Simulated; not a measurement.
# NbGa2 in the AlB2 type: lattice stability ahead of a resistivity run, part 2 of 3

The plan: relax NbGa2 in the AlB2 type, check its phonons, and, if the lattice is stable, compute its Eliashberg function and ρ(T).

DFT PBEsol, scalar-relativistic, plane waves, PAW; PAW set soft_1.

So far. Step 2 (Rough relaxation): The largest force is now zero by symmetry and the largest stress component 0.11 GPa. Step 3 (Relaxation): The largest force is now zero by symmetry and the largest stress component 0.030 GPa. The relaxed cell has a = 4.100, c = 3.250 Å (conventional setting).

The structure was built from a prototype and need not be the compound's stable phase.

## (4) Relaxing tightly for phonons

No force is left; the cell is relaxed once more with another smearing and tight thresholds.

Contents of input.yaml:

```yaml
crystal:
  lattice:
    - [4.0995640066, 0.0, 0.0]
    - [-2.0497820033, 3.5503265742, 0.0]
    - [0.0, 0.0, 3.2500133399]
  atoms:
    - { symbol: Nb, position: [0.0, 0.0, 0.0] }
    - { symbol: Ga, position: [0.3333333333, 0.6666666667, 0.5] }
    - { symbol: Ga, position: [0.6666666667, 0.3333333333, 0.5] }
kpoints:
  mp_grid: { grid: [9, 9, 8] }
hamiltonian:
  xc: pbesol
  pseudopotentials: { kind: paw, paw: { folder: soft_1 }, xc_functional: pbe }
scf:
  occupations: { method: methfessel_paxton, width: 0.2 }
output:
  forces: true
  stress: true
  eigenvalues: true
relax:
  adjacent_minimum: "off"
  f_tol: 0.001
  max_steps: 60
  cell: { stress_tol: 0.01 }
```

Run with:

```sh
> dft run input.yaml --threads 4 --pin off --max-ram 12288MiB --backend cpu --events-out ev --progress --plain --runs-dir out
```

Numbers of over 12 decimals in the logs are rounded to 6 here.

The program printed:

```text
[the first part of the log is left out]
  E_paw        = -6931.500287  (= ΣΔE_a)
  E_vpaw       = -934.631901  (= ΣTr[D̂ρ^β])
  E_aug_tail   = -0.000334  (compensation charges beyond the density's cutoff)
  E_ewald      = -4146.512003
  E_core_change = 1.914668  (= ΣΔE_core)
  E_smearing   = -0.001326  (= −TS)
  E_closure    = 0.000000  (closes the sum)
  Σ components = -11982.049585   (vs F -11982.049585, Δ=0.00e0)
[...]
--- Stress (GPa, compression-positive) ---
        0.000365      -0.000000       0.000000
       -0.000000       0.000365       0.000000
        0.000000       0.000000      -0.000122
  P = ⅓ Tr σ = 0.0002 GPa (0.002 kbar)
--- Band table (eV; the first three rows and the last of 60) ---
[...]
--- Relaxed structure (5 steps of the walk, 5 accepted, 1 SCFs on fresh bases) ---
[...]
cell:  # Å, volume = 47.3371 Å³
    - [4.090086, 0, 0.0]
    - [-2.045043, 3.542119, 0.0]
    - [0.0, 0.0, 3.267425]
  atoms:
    - { symbol: Nb, position: [0, 0, 0.0] }
    - { symbol: Ga, position: [0.333333, 0.666667, 0.500000] }
    - { symbol: Ga, position: [0.666667, 0.333333, 0.500000] }
```

Run time: 5.9 s. Hardware: 4 threads of Arm Neoverse V2, shared host; peak memory 0.39 GiB.

Relaxation path:

```tsv
step	energy less that of the first step (eV)	largest force component (eV/Å)	pressure (GPa)	volume (Å³)
1	0.0000	0.0000	0.01	47.30
2	-0.0002	0.0000	-0.40	47.46
3	-0.0004	0.0000	0.01	47.34
4	-0.0004	0.0000	0.01	47.33
5	-0.0004	0.0000	0.00	47.34
6	-0.0004	0.0000	0.00	47.34
```

The log counts 1 steps on a newly chosen plane-wave basis, not all of them marked here; energy and pressure can jump at such steps.

```tsv
conventional cell, symmetrised	before	after	change
a (Å)	4.100	4.090	-0.2 %
b (Å)	4.100	4.090	-0.2 %
c (Å)	3.250	3.267	+0.5 %
volume (Å³/atom)	15.77	15.78	+0.1 %
```

Final coordinates:

```xyz
3
Lattice="4.0901 0.0000 0.0000 -2.0450 3.5421 0.0000 0.0000 0.0000 3.2674" Properties=species:S:1:pos:R:3 pbc="T T T"
Nb    0.0000    0.0000    0.0000
Ga    0.0000    2.3614    1.6337
Ga    2.0450    1.1807    1.6337
```

This step gave:

| Quantity | Value |
| --- | --- |
| pressure | 2.02e-4 GPa |
| volume per atom | 15.78 Å³/atom |

The largest force is now zero by symmetry and the largest stress component 3.6e-4 GPa, small enough for phonons.

## (5) Phonons: q 2×2×2, k 4×4×6

Couplings are defined for a stable lattice alone, so phonons come first.

Contents of input.yaml:

```yaml
crystal:
  lattice:
    - [4.0900861684, 0.0, 0.0]
    - [-2.0450430842, 3.5421185255, 0.0]
    - [0.0, 0.0, 3.267425349]
  atoms:
    - { symbol: Nb, position: [0.0, 0.0, 0.0] }
    - { symbol: Ga, position: [0.3333333333, 0.6666666667, 0.5] }
    - { symbol: Ga, position: [0.6666666667, 0.3333333333, 0.5] }
kpoints:
  mp_grid: { grid: [4, 4, 6] }
hamiltonian:
  xc: pbesol
  pseudopotentials: { kind: paw, paw: { folder: soft_1 }, xc_functional: pbe }
scf:
  occupations: { method: methfessel_paxton, width: 0.2 }
output:
  eigenvalues: true
phonons:
  method: dfpt
  qmesh: [2, 2, 2]
  temperatures: { t_max: 1000, t_step: 50 }
  qpath:
    path:
      - [[0.0, 0.0, 0.0], [0.5, 0.0, 0.0], [0.33333333, 0.33333333, 0.0], [0.0, 0.0, 0.0], [0.0, 0.0, 0.5], [0.5, 0.0, 0.5], [0.33333333, 0.33333333, 0.5], [0.0, 0.0, 0.5]]
      - [[0.5, 0.0, 0.5], [0.5, 0.0, 0.0]]
      - [[0.33333333, 0.33333333, 0.5], [0.33333333, 0.33333333, 0.0]]
    npoints: 10
```

The program printed:

```text
[...]
Crystal: 3 atoms, lattice volume = 47.337 Å³
Basis set: ecut = 420 eV, 911 PW (Γ), exchange–correlation on 60×60×48 points (8 copies of the dense FFT grid, shifted against one another)
Bands: 24, of which v1, the nominal top of the filled ones, is band 20 counted from 1 (19 counted from 0)
Symmetry: 24 space group operations
k-points: 16 of 96
[...]
SCF iter   1: F=—  HF=-11982.619784 eV  |F-HF|=—  |Δ(HF+E_count)|=         —  Δρ=5.98e-2  dr2=2.19e0  ethr=3.10e-3  ⟨swp⟩=5.2  Hψ=1539  notcnv=0
[...]
SCF iter  10: F=-11982.050793 eV  HF=-11982.050793 eV  |F-HF|=1.82e-12  |Δ(HF+E_count)|=  1.75e-10  S|Δr|=    0.00e0  Δρ=1.53e-7  dr2=6.22e-12  ethr=1.00e-12  ⟨swp⟩=3.9  Hψ=1911  notcnv=0
SCF 1 converged in 10 iterations: F = -11982.050793 eV  dr2 = 6.22e-12
[...]
phonons: the bands overlap, so this run is a metal and interpolates without the dipole-dipole term. If the crystal is really an insulator or semiconductor, its LO-TO splitting is missing
NSCF: frozen V_eff on 16 k-points
[...]
DFPT response loops at q = (0, 0, 0) (fractional): preconditioner auto → Kerker (q_TF=auto, 2.642 Å⁻¹) (partly filled bands, converged f_vac=0.000); β = 1.00, the filter's whole step (`scf.mixing.beta` (0.50) is not read by the response loops under this deck's `scf.mixing.preconditioner`; to damp them name `kerker` or `kerker_dos`, under which they read `scf.mixing.beta`, and type it under 1.00, their step now; both keys bind the ground state too); Broyden in place of MSR1
[...]
SCF converged after 10 iterations
Stability not checked: this state was not tested for a lower state beside it, because cold or Methfessel-Paxton smearing, or corrected tetrahedra, fill the levels in a way that the test cannot read (fill_not_monotonic; see scf.lower_state_search)
Free energy (F): -11982.050793 eV
[...]
Internal energy: -11982.063214 eV  (E = F + TS)
E sigma→0 (E₀):  -11982.053898 eV
Entropy (-TS):   0.012421 eV (4.140 meV/atom)
Fermi energy:    15.544703 eV
[...]
--- Band table (eV; the first three rows and the last of 16) ---
  k-point 0: bands = [... 16 lower, 12.0098, 13.1634, 15.4029, 16.4196, 16.4196, 17.3298, 18.1016, 18.1016]
  k-point 1: bands = [... 16 lower, 12.3907, 12.8433, 15.1152, 15.1152, 15.7488, 16.1710, 19.3434, 19.3434]
  k-point 2: bands = [... 16 lower, 13.4794, 13.4794, 13.9013, 13.9013, 16.8099, 17.1860, 17.4194, 17.4194]
  k-point 15: bands = [... 16 lower, 11.5322, 12.0196, 12.5102, 16.4453, 16.6073, 16.9842, 18.6745, 19.0138]
--- Phonons (Γ-DFPT): 4 representative perturbations + reference (Σ response iterations 12) ---
  ASR residual: 4.179e-5 → 0.000e0 eV/Å²; symmetrization residual: 5.878e-6 eV/Å²
  ASR residual per site (eV/Å²): 2.51e-5 4.18e-5 4.18e-5
  Γ frequencies (cm⁻¹): -26.95 0.00 0.00 0.00 147.69 169.86 169.86 304.89 304.89
--- Phonons (arbitrary-q DFPT): 4 irreducible q on the 2×2×2 mesh ---
  q = [0.0000, 0.0000, 0.0000] (star 1, of the zone-centre solve; hermiticity 8.78e-7, symmetrization 1.44e-12): -26.95 -0.00 -0.00 0.00 147.69 169.86 169.86 304.89 304.89
  q = [0.0000, 0.0000, -0.5000] (star 1, 4 solved perturbations in 88 linear systems a pass and spin channel, the states on 28 of 96 k-point pairs; hermiticity 2.00e-10, symmetrization 9.98e-11): 24.20 119.66 119.66 119.71 119.71 180.48 215.24 297.33 297.33
  q = [0.0000, -0.5000, 0.0000] (star 3, 6 solved perturbations on 28 of 96 k-point pairs; hermiticity 3.45e-7, symmetrization 1.23e-13): 48.99 68.53 97.11 97.76 110.43 167.29 193.62 278.33 311.64
[...]
sum rule: each row above includes the acoustic sum rule's correction from the zone centre's row sums; it moved no ω² by more than (0.40 cm⁻¹)²
  mesh force constants: q→R imaginary residual 1.57e-17; ASR residual 4.179e-5 → 0.000e0 eV/Å²; symmetrization residual 7.105e-15 eV/Å²
  interpolated dispersion: 93 rows × 9 modes
  density of states and harmonic sums: on the 18×18×20 q-mesh, interpolated from the force constants of a 2×2×2 supercell (no non-analytic term)
  largest difference from the sums on the solved wave vectors: F 1.19e-1 eV, S 1.49e-4 and C_V 3.48e-5 eV/K
  zero-point energy: 0.085169 eV/cell   skipped modes (ω ≤ 0): 225, of them read as no rigid motion or as one in doubt: 222 (5.296e-1 modes/cell left out, lowest -106.97 cm⁻¹)   left out of the sums: 5.89e-2 of the cell's modes: C_V's classical limit lies that fraction below 3 k_B per atom; for a crystal, a wire or a layer, F and S can be off by more, and a phonons.interpolated_qmesh denser along its periods is the remedy for the sampling
```

Wall time 21 s (4 threads); peak memory 0.51 GiB; 76 s of CPU time.

The column dr2 measures how far the density is from self-consistency, as an energy; F and HF (Harris–Foulkes) agree once it is small.

This step gave:

* share of imaginary modes in the plain interpolation between solved wavevectors: 0.0564
* highest frequency, solved or plainly interpolated: 320.1 cm⁻¹

Solved on the 2×2×2 mesh alone; all other wavevectors are interpolated. The phonon branches at the labelled points (cm⁻¹):

```tsv
point	branch 1	branch 2	branch 3	branch 4	branch 5	branch 6	branch 7	branch 8	branch 9
Γ	-27	0	0	0	148	170	170	305	305
halfway	19	32	66	103	145	158	165	295	308
M	49	68	97	98	110	167	194	278	312
halfway	64	72	86	94	107	167	209	266	316
K	83	83	85	85	88	167	239	239	318
halfway	20	45	71	108	139	161	169	289	311
Γ	-27	0	0	0	148	170	170	305	305
halfway	-8	65	65	128	156	156	184	301	301
A	24	120	120	120	120	180	215	297	297
halfway	-26	70	110	110	144	177	221	288	304
L	-107	92	100	100	163	198	199	278	310
halfway	-100	32	101	126	158	202	208	262	316
H	-77	-77	102	145	145	207	233	233	320
halfway	-33	44	108	114	152	174	222	282	308
A	24	120	120	120	120	180	215	297	297
jump to L	-107	92	100	100	163	198	199	278	310
halfway	-57	75	85	99	148	186	196	276	311
M	49	68	97	98	110	167	194	278	312
jump to H	-77	-77	102	145	145	207	233	233	320
halfway	-43	-43	95	128	128	189	236	236	319
K	83	83	85	85	88	167	239	239	318
```

The phonon branches as a text plot (rows in cm⁻¹):

```
    311 |********************       ************   **************
    293 |  ***        ***    *********          ***
    276 |     ***    *                ****    **   *******
    258 |        ** *                     *  *
    240 |          *                       **             *******
    222 |        **             *******   * *******
    204 |       *   **         *       ******      ****   **
    187 |     **              * ****   *     *  ***  *****  ***
    169 |********************* *    ******    **   **   **     **
    151 |****          *****  **    **    **** *     **   *
    133 |             *         *  *      * **  **     **  ***
    115 |    ****    **         ******  **    *****      *    *
     98 |   * ***** ** *     * *   *  *********  * **************
     80 |  * *   *****  *   * *      ** *       *    ****       *
     62 |  ** ****  ****            *                  ***     *
     44 | *  ***     ** *   **     *     *     **        *
     26 |****         **** *   ****           *  **
      9 |* *           * ***  *
     -9 |**             **   *                                *
    -27 |**              ****       *          *       *
    -45 |                                 *  *               *
    -63 |                            *      * *       *     *
    -80 |                                  ***            **
    -98 |                             *****        ***
         Γ     M   K      Γ      A     L   H      A|L    M|H    K
```

Lowest modes at the softest wavevector of the mesh. Modes at q = (0.000, 0.500, 0.500), with each element's share of the kinetic energy (negative means imaginary):

```tsv
mode	frequency (cm⁻¹)	Nb %	Ga %
1	-107.0	73	27
2	91.9	0	100
3	99.7	100	0
4	100.2	0	100
5	163.3	27	73
6	197.9	0	100
```

Displacements in mode 1 (-107.0 cm⁻¹), the largest set to 1, in the home cell:
```
Nb1 0.00 1.00 0.00
Ga2 0.00 0.00 0.50
Ga3 0.00 0.00 0.50
```

Displacements in mode 2 (91.9 cm⁻¹), the largest set to 1, in the home cell:
```
Nb1  0.00  0.00  0.00
Ga2  0.00  0.00 -1.00
Ga3  0.00  0.00  1.00
```

Among the solved wavevectors the lowest mode, translations apart, is -107 cm⁻¹, imaginary.

## (6) Phonons by linear response: q 3×3×2, k 6×6×8

An imaginary mode on so few k-points may come from the sampling, so the phonons are repeated with another q and k mesh.

input.yaml, as its differences from that of step 5:

```diff
@@ -10,3 +10,3 @@
 kpoints:
-  mp_grid: { grid: [4, 4, 6] }
+  mp_grid: { grid: [6, 6, 8] }
 hamiltonian:
@@ -20,3 +20,3 @@
   method: dfpt
-  qmesh: [2, 2, 2]
+  qmesh: [3, 3, 2]
   temperatures: { t_max: 1000, t_step: 50 }
```

The program printed:

```text
[...]
Crystal: 3 atoms, lattice volume = 47.337 Å³
Basis set: ecut = 420 eV, 911 PW (Γ), exchange–correlation on 60×60×48 points (8 copies of the dense FFT grid, shifted against one another)
Bands: 24, of which v1, the nominal top of the filled ones, is band 20 counted from 1 (19 counted from 0)
Symmetry: 24 space group operations
k-points: 35 of 288
[...]
SCF iter   1: F=—  HF=-11982.603059 eV  |F-HF|=—  |Δ(HF+E_count)|=         —  Δρ=5.92e-2  dr2=2.11e0  ethr=3.10e-3  ⟨swp⟩=5.1  Hψ=3435  notcnv=0
[...]
SCF iter  12: F=-11982.042905 eV  HF=-11982.042905 eV  |F-HF|=1.82e-12  |Δ(HF+E_count)|=    0.00e0  S|Δr|=    0.00e0  Δρ=6.72e-8  dr2=2.52e-12  ethr=1.00e-12  ⟨swp⟩=5.0  Hψ=3454  notcnv=0
SCF 1 converged in 12 iterations: F = -11982.042905 eV  dr2 = 2.52e-12
[...]
SCF converged after 12 iterations
[...]
Free energy (F): -11982.042905 eV
[...]
Internal energy: -11982.041230 eV  (E = F + TS)
E sigma→0 (E₀):  -11982.042486 eV
Entropy (-TS):   -0.001675 eV (-0.558 meV/atom)
Fermi energy:    15.546420 eV
[...]
--- Band table (eV; the first three rows and the last of 35) ---
  k-point 0: bands = [... 16 lower, 12.0143, 13.1617, 15.4012, 16.4226, 16.4226, 17.3287, 18.1074, 18.1074]
  k-point 1: bands = [... 16 lower, 12.2297, 13.0617, 15.5128, 15.5128, 15.5951, 16.4174, 19.3081, 19.3081]
  k-point 2: bands = [... 16 lower, 12.8595, 12.8595, 14.4256, 14.4256, 16.1850, 16.3590, 18.4535, 18.4535]
  k-point 34: bands = [... 16 lower, 12.0835, 12.2083, 12.2083, 16.1538, 17.5017, 17.5017, 17.6826, 17.6826]
[...]
ASR residual: 5.383e-5 → 0.000e0 eV/Å²; symmetrization residual: 2.151e-6 eV/Å²
  ASR residual per site (eV/Å²): 3.19e-5 5.38e-5 5.38e-5
  Γ frequencies (cm⁻¹): -37.63 0.00 0.00 0.00 155.88 171.67 171.67 300.91 300.91
--- Phonons (arbitrary-q DFPT): 6 irreducible q on the 3×3×2 mesh ---
[...]
interpolated dispersion: 93 rows × 9 modes
[...]
```

It took 73 s on 4 threads; peak memory 0.64 GiB; 4.7 min of CPU time.

Numbers from this step:

```yaml
share_of_imaginary_modes_in_the_plain_interpolation_between_solved_wavevectors: 0.0937
highest_frequency_solved_or_plainly_interpolated: 320.3 cm⁻¹
```

Solved on the 3×3×2 mesh alone; all other wavevectors are interpolated. Phonon branches along the path, in cm⁻¹:

```tsv
point	branch 1	branch 2	branch 3	branch 4	branch 5	branch 6	branch 7	branch 8	branch 9
Γ	-38	0	0	0	156	172	172	301	301
halfway	24	26	54	92	144	147	167	290	306
M	45	79	96	96	105	135	189	276	311
halfway	58	85	87	91	108	140	205	263	315
K	78	78	84	98	98	144	236	236	318
halfway	30	38	61	99	137	145	172	285	309
Γ	-38	0	0	0	156	172	172	301	301
halfway	-24	57	57	122	154	154	185	298	298
A	16	97	97	121	121	173	210	296	296
halfway	-52	38	63	109	143	166	220	287	302
L	-100	-60	94	99	152	192	196	278	308
halfway	-92	-67	98	109	148	190	207	262	316
H	-79	-79	98	132	132	187	233	233	320
halfway	-61	-37	77	107	151	163	220	280	306
A	16	97	97	121	121	173	210	296	296
jump to L	-100	-60	94	99	152	192	196	278	308
halfway	-49	38	75	97	138	169	192	275	310
M	45	79	96	96	105	135	189	276	311
jump to H	-79	-79	98	132	132	187	233	233	320
halfway	-24	-24	91	119	119	168	234	234	319
K	78	78	84	98	98	144	236	236	318
```

The phonon branches as a text plot (rows in cm⁻¹):

```
    312 |  **************            ***********   **************
    294 |****          **************           ***
    277 |    ****    **              ****     **   *******
    259 |        *  *                    *   *
    242 |         **                      * *              ******
    224 |         *                ***    *******         *
    207 |        *  *          ****   ** *       **
    189 |     ***    *        *        *******     *********
    172 |*****        ********  ***** *        ****   *     **
    154 |****          ***** ***     *****   ***   *** *      **
    137 |   ***********       **   **     ***   *     ******    *
    119 |    *       *          ****      * **  ***     **  ***
    102 |    **********      *  **  ************  ***********  **
     84 |  *** ******* *    *  *  **  **      ** ** **   *   ****
     67 |     *  ** * * *     *    ***          *     ***      **
     49 | *******    * *     *                  *      ***
     32 |   **        **** **     ***           **    *       *
     14 |***           *** *    **                *    *
     -3 |***             **    *
    -21 |               *    **      *                       *
    -38 |**              ****                  *     *
    -56 |                           * ****    **   ** *     *
    -73 |                            *    *****           **
    -91 |                             ***** **     ***
         Γ     M   K      Γ      A     L   H      A|L    M|H    K
```

Lowest modes at the softest wavevector of the mesh. Modes at q = (0.000, -0.333, 0.500), with each element's share of the kinetic energy (negative means imaginary):

```tsv
mode	frequency (cm⁻¹)	Nb %	Ga %
1	-81.8	77	23
2	-37.9	100	0
3	77.7	4	96
4	103.8	0	100
5	159.4	19	81
6	160.2	20	80
```

Displacements in mode 1 (-81.8 cm⁻¹), the largest set to 1, in the home cell (x, y, z of the real part, then of the imaginary part):
```
Nb1  0.00  0.99  0.00  0.00 -0.13  0.00
Ga2  0.00  0.00  0.36  0.00  0.00  0.27
Ga3  0.00  0.00  0.45  0.00  0.00  0.07
```

Displacements in mode 2 (-37.9 cm⁻¹), the largest set to 1, in the home cell:
```
Nb1 1.00 0.00 0.00
Ga2 0.00 0.00 0.00
Ga3 0.00 0.00 0.00
```

The modes has structure finer than the step of the table below, so its rows give means over 20 cm⁻¹, whole bins alone (the curve runs from -109 to 340 cm⁻¹). Peaks (cm⁻¹: height): Ga 100.0: 0.0386, 150.7: 0.0302, 277.6: 0.0309, 311.4: 0.0587; Nb -55.0: 0.011, 46.4: 0.0138, 105.6: 0.0160, 147.9: 0.0264, 212.7: 0.0115.

Phonopy on the run's constants, 17x17x17 mesh, Gaussian sigma 3.2 cm⁻¹. Table of modes by wavenumber; means over each step; values in 1/cm⁻¹/cell:

```tsv
wavenumber (cm⁻¹)	Ga	Nb
-80	0.00212	0.00643
-60	0.00253	0.00966
-40	0.00276	0.00777
-20	0.00364	0.00399
0	0.00170	0.00175
20	0.00929	0.00680
40	0.0148	0.0116
60	0.0188	0.0115
80	0.0184	0.00732
100	0.0308	0.0108
120	0.0188	0.0106
140	0.0228	0.0179
160	0.0209	0.0162
180	0.0129	0.0101
200	0.0147	0.00746
220	0.00695	0.00604
240	0.00252	7.9e-5
260	0.0116	4.8e-4
280	0.0260	9.9e-4
300	0.0347	4.8e-4
320	0.0227	6.7e-4
```

No LO-TO term; unit eigenvectors of the mass-weighted matrix. The modes at Γ (shares of kinetic energy by element, %) (negative means imaginary):

```tsv
mode	frequency (cm⁻¹)	symmetry	Nb %	Ga %
1	-37.6	B1g	0	100
2	0.0	unnamed	40	60
3	0.0	unnamed	40	60
4	0.0	unnamed	40	60
5	155.9	A2u	60	40
6	171.7	E1u	60	40
7	171.7	E1u	60	40
8	300.9	E2g	0	100
9	300.9	E2g	0	100
```

Displacements in mode 1 (-37.6 cm⁻¹), the largest set to 1:
```
Nb1  0.00  0.00  0.00
Ga2  0.00  0.00  1.00
Ga3  0.00  0.00 -1.00
```

Displacements in mode 9 (300.9 cm⁻¹), the largest set to 1:
```
Nb1  0.00  0.00  0.00
Ga2 -1.00 -0.08  0.00
Ga3  1.00  0.08  0.00
```

Among the solved wavevectors the lowest mode, translations apart, is -81.8 cm⁻¹, imaginary.

[end of part 2 of 3]

[Logs are printed without paths, hosts, clocks, repeated set-up lines and the standing remarks that a program may print on its own settings, such as how far it seeks lower states.]

[Hosts, paths, dates, database ids (printed as entryN), source tags and the programs' standing remarks are cut or masked in the printed files.]
